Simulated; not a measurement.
# Scanning the volume in random rock-salt alloy of TiC and TiN

How does the cell respond to the volume?

Program: an electronic-structure code. Level of theory: Kohn-Sham DFT, PBE, PAW set soft_1, plane waves. Results are calculated unless marked as measured.

**1. Starting point**

The cell holds 64 atoms: 32 Ti, 28 C and 4 N. Its edges and angles: a = 8.635 Å, b = 8.635 Å, c = 8.635 Å, α = 90.0°, β = 90.0°, γ = 90.0°. Rock-salt TiC, 2 x 2 x 2 conventional cells, 4 of 32 C sites given to N at random (x = 0.125), lattice by Vegard's rule (a = 4.317 A); displaced by a Gaussian of 0.02 A.

**2. Script and output**

The script builds the cell with ASE, from fixed seeds where it draws at random, so the run can be repeated from this text alone. The 2×2×2 mesh is chosen so that along the periodic directions points times cell width come to 17.2 Å or more. A smearing of 0.025 eV is typed, narrow for a metal. The PAW files are read from a folder beside the script (unnamed code's set soft_1), and the density starts from superposed atoms. The atoms are relaxed first, so that the scan starts at or near a minimum at this cell. No cutoff is typed, so the potentials' recommended one is used (420 eV). The cell is scaled with the atoms at fixed fractional positions, and a Birch–Murnaghan curve is fitted.

File curve.py:

```python
import time
import warnings
import numpy as np
from ase.build import bulk
from ase.eos import EquationOfState
from ase.units import GPa
import dft as az

warnings.simplefilter("ignore", az.DeckWarning)
u = bulk('TiC', 'rocksalt', a=4.3173, cubic=True)
atoms = u.repeat([2, 2, 2])
rng = np.random.default_rng(134)
sites = rng.permutation([a.index for a in atoms if a.symbol == 'C'])
new = ['N'] * 4
for k, e in zip(sites, new): atoms[k].symbol = e
atoms.rattle(0.02, seed=134)
atoms.wrap()
print(f"{len(atoms)} atoms ({atoms.get_chemical_formula()}), volume {atoms.get_volume():.1f} A^3")

def setup(atoms):
    return (
        az.Crystal.from_ase(atoms)
        .calculation()
        .functional("pbe")
        .pseudopotentials("paw", paw={"folder": "./paw"}, xc_functional="pbe")
        .kpoints(2, 2, 2)
        .occupations("gaussian", width=0.025)
    )

def gap_of(report):
    e = np.concatenate(report["eigenvalues_ev"]); f = np.concatenate(report["occupations"])
    f = f / f.max()  # a half-filled level counts on both sides, so the gap is then zero
    return e[f > 0.3].max(), e[f < 0.7].min()

def relaxed(atoms):
    steps = []
    calc = setup(atoms).relax(force_tolerance=0.03, max_steps=70).forces()
    keep = lambda event: steps.append(event["data"]) if event["event"] == "relax_step" and event["data"].get("accepted", True) else None
    try:
        az.Session.from_yaml(calc.to_yaml()).plan(threads=4).execute(on_event=keep)
    except az.NonConvergedError as error:
        print("relaxation stopped at the step limit:", str(error).split(". ")[0])
    final = atoms.copy()
    final.set_cell(steps[-1].get("cell_ang", atoms.cell))
    final.positions = steps[-1]["positions_ang"]
    print(f"{len(steps)} steps, energy change {steps[-1]['lagrangian_ev'] - steps[0]['lagrangian_ev']:+.3f} eV, largest force component {steps[-1]['allowed_force_max_ev_ang']:.3f} eV/A", flush=True)
    return final

start = time.time()
start_cell = relaxed(atoms)
start_cell.set_constraint()
print(f"relaxed first, in {time.time() - start:.0f} s")

rows = []
for x in [0.96, 0.99, 1.02, 1.05, 1.08, 1.11, 1.14]:
    a = start_cell.copy()
    a.set_cell(a.cell[:] * x ** (1 / 3), scale_atoms=True)
    try:
        r = setup(a).forces().stress().band_table().run(threads=4).report
    except az.DftError as error:
        print(x, 'failed:', str(error)[:110])
        continue
    print(x, f"F = {r['free_energy_ev']:.4f} eV after {r['n_iterations']} iterations", flush=True)
    homo, lumo = gap_of(r)
    rows.append((x, r['free_energy_ev'], np.sqrt(np.mean(np.square(r['forces_ev_ang']))), max(lumo - homo, 0), np.trace(r['stress_gpa']) / 3))
low = min(e for _, e, *_ in rows)
print("      V/V0  E - Emin (meV/atom)  rms force (eV/A)  gap (eV)  P (GPa)")
for x, e, f, gap, p in rows:
    print(f"{x:10.3f} {1000 * (e - low) / len(atoms):20.2f} {f:17.3f} {gap:9.3f} {p:8.2f}")
eos = EquationOfState([x * atoms.get_volume() for x, *_ in rows], [e for _, e, *_ in rows], "birchmurnaghan")
v0, e0, b0 = eos.fit()
print(f"fit with the ions carried along unrelaxed: V0 = {v0 / len(atoms):.3f} A^3/atom ({v0 / atoms.get_volume():.3f} of the start), B0 = {b0 / GPa:.1f} GPa")
```

Launch:

```console
python curve.py
```

The program printed:

```text
64 atoms (C28N4Ti32), volume 643.8 A^3
4 steps, energy change -0.615 eV, largest force component 0.017 eV/A
relaxed first, in 139 s
0.96 F = -88613.4424 eV after 9 iterations
0.99 F = -88614.3185 eV after 10 iterations
1.02 F = -88614.2109 eV after 10 iterations
1.05 F = -88613.2689 eV after 11 iterations
1.08 F = -88611.5980 eV after 11 iterations
1.11 F = -88609.3055 eV after 11 iterations
1.14 F = -88606.4810 eV after 11 iterations
      V/V0  E - Emin (meV/atom)  rms force (eV/A)  gap (eV)  P (GPa)
     0.960                13.69             0.013     0.000    11.78
     0.990                 0.00             0.006     0.000     3.00
     1.020                 1.68             0.008     0.000    -4.52
     1.050                16.40             0.014     0.000   -11.00
     1.080                42.51             0.021     0.000   -16.56
     1.110                78.33             0.027     0.000   -21.33
     1.140               122.46             0.032     0.000   -25.43
fit with the ions carried along unrelaxed: V0 = 10.073 A^3/atom (1.001 of the start), B0 = 255.5 GPa
```

Run time: 8.7 min. Hardware: 4 threads of Arm Neoverse V1, shared host; peak memory 5.4 GiB.

**3. What came out**

```
lowest point of the scan            : 0.99 times the starting volume
energy range                        : 122 meV/atom
fitted volume                       : 10.073 Å³/atom
fitted bulk modulus, ions unrelaxed : 255.5 GPa
```

The lowest of the points computed is at 0.99 times the starting volume; the scan spans 122 meV/atom. With the ions carried along unrelaxed the modulus tends to lie above the relaxed one. Bands overlap or touch in every run, so the cell is a metal at this level and any non-zero gap printed is a spacing between sampled levels. A metal needs a dense mesh, and this one wasn't tested.

[Logs are printed without paths, hosts, clocks, repeated set-up lines and the standing remarks that a program may print on its own settings, such as how far it seeks lower states.]

[Hosts, paths, dates, database ids (printed as entryN), source tags and the programs' standing remarks are cut or masked in the printed files.]

[Scripts of this kind were picked in part by their result: those with far moves, changed bonds, near-zero gaps or large misses at database cells are mostly left out.]
